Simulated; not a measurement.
**What do other settings change for generalised stacking fault on (110) of a KCl-RbCl solid solution (80 atoms)?**

The cell holds 80 atoms: 13 Rb, 40 Cl and 27 K. Cell: a = 7.339 Å, b = 10.379 Å, c = 26.077 Å, α = 90.0°, β = 87.3°, γ = 90.0°. It derives from KCl and RbCl. CsCl-type KCl lattice (a = 3.6697 Å, the value set for the mixture), cell with z along [110], 2 x 2 x 5 periods; the third cell vector is tilted by 0.333 of [001] and lengthened by 0.1 Å, so the cell holds one fault; displaced by a Gaussian of 0.01 Å; 13 of 40 K sites given to Rb at random (lattice constant by Vegard's rule between KCl and RbCl).

Geometry: as built.

Reference run: Kohn-Sham DFT, PBE, PAW (set soft_2), plane waves, cutoff 420 eV, k-mesh 2×1×1, fermi-dirac smearing of 0.025 eV.

* r.m.s. force component: 0.2044 eV/Å
* pressure: 5.313 GPa
* gap (highest filled to lowest empty level): 5.538 eV
* SCF cycles: 6
* time: 39 s on 8 threads of Arm Neoverse V2, shared host

Q: Estimate how much each variant changes the results, and its time and memory.
- cutoff 600 eV
- cutoff 500 eV
- norm-conserving potentials (850 eV)
- support functions low
- scf.mixing.algorithm = "anderson", scf.mixing.beta = 0.5, scf.mixing.ndim = 2 and scf.mixing.preconditioner = "kerker_dos"

Differences are against the plane-wave reference (Kohn-Sham DFT, PBE, PAW (set soft_2), plane waves), whose r.m.s. force component is 0.204 eV/Å. Energies are set beside the reference only for runs with its functional, potentials and electron count. The program adds a Pulay correction for the finite basis to its stress, so pressure follows the cutoff otherwise than in a code without one. Times are for 8 threads of Arm Neoverse V2, shared host. The reference's time includes the DOS and grids, which some other runs skip.

| run | Δ force, r.m.s. (meV/Å) | share of r.m.s. force (%) | Δ energy (meV/atom) | Δ pressure (GPa) | Δ gap (eV) | cycles | time | host memory (GiB) |
| --- | --- | --- | --- | --- | --- | --- | --- | --- |
| reference | - | - | - | - | - | 6 | 39 s | 6.8 |
| cutoff 600 eV | 0.019 | 0.0093 | -0.0782 | -6.0e-4 | -1.0e-4 | 6 | 57 s | 11 |
| cutoff 500 eV | 0.019 | 0.0094 | -0.0524 | -6.0e-4 | -1.0e-4 | 6 | 46 s | 8.6 |
| norm-conserving potentials (850 eV) | 0.152 | 0.0745 | - | -0.0206 | 9.0e-4 | 9 | 92 s | 11 |
| support functions low | 0.206 | 0.101 | -0.213 | 0.0095 | 2.0e-4 | 15 | 71 s | 2.4 |
| scf.mixing.algorithm = "anderson", scf.mixing.beta = 0.5, scf.mixing.ndim = 2 and scf.mixing.preconditioner = "kerker_dos" | 0.013 | 0.0064 | 0 | 0 | 2.0e-4 | 9 | 40 s | 6.7 |

The change to norm-conserving potentials (850 eV) moves the forces by 0.15 meV/Å r.m.s. (0.074 %). Among numerical settings the force difference runs from 0.013 meV/Å (scf.mixing.algorithm = "anderson", scf.mixing.beta = 0.5, scf.mixing.ndim = 2 and scf.mixing.preconditioner = "kerker_dos") to 0.21 meV/Å (support functions low). At 80 atoms the run with support functions low takes roughly 1.8 times the time of plane waves (whose run also made extra analyses, so the like-for-like ratio is larger), in 15 SCF cycles against 6. Differences between support functions and plane waves include what basis error the plane-wave run still has. 

[Hosts, paths, dates, database ids (printed as entryN), source tags and the programs' standing remarks are cut or masked in the printed files.]
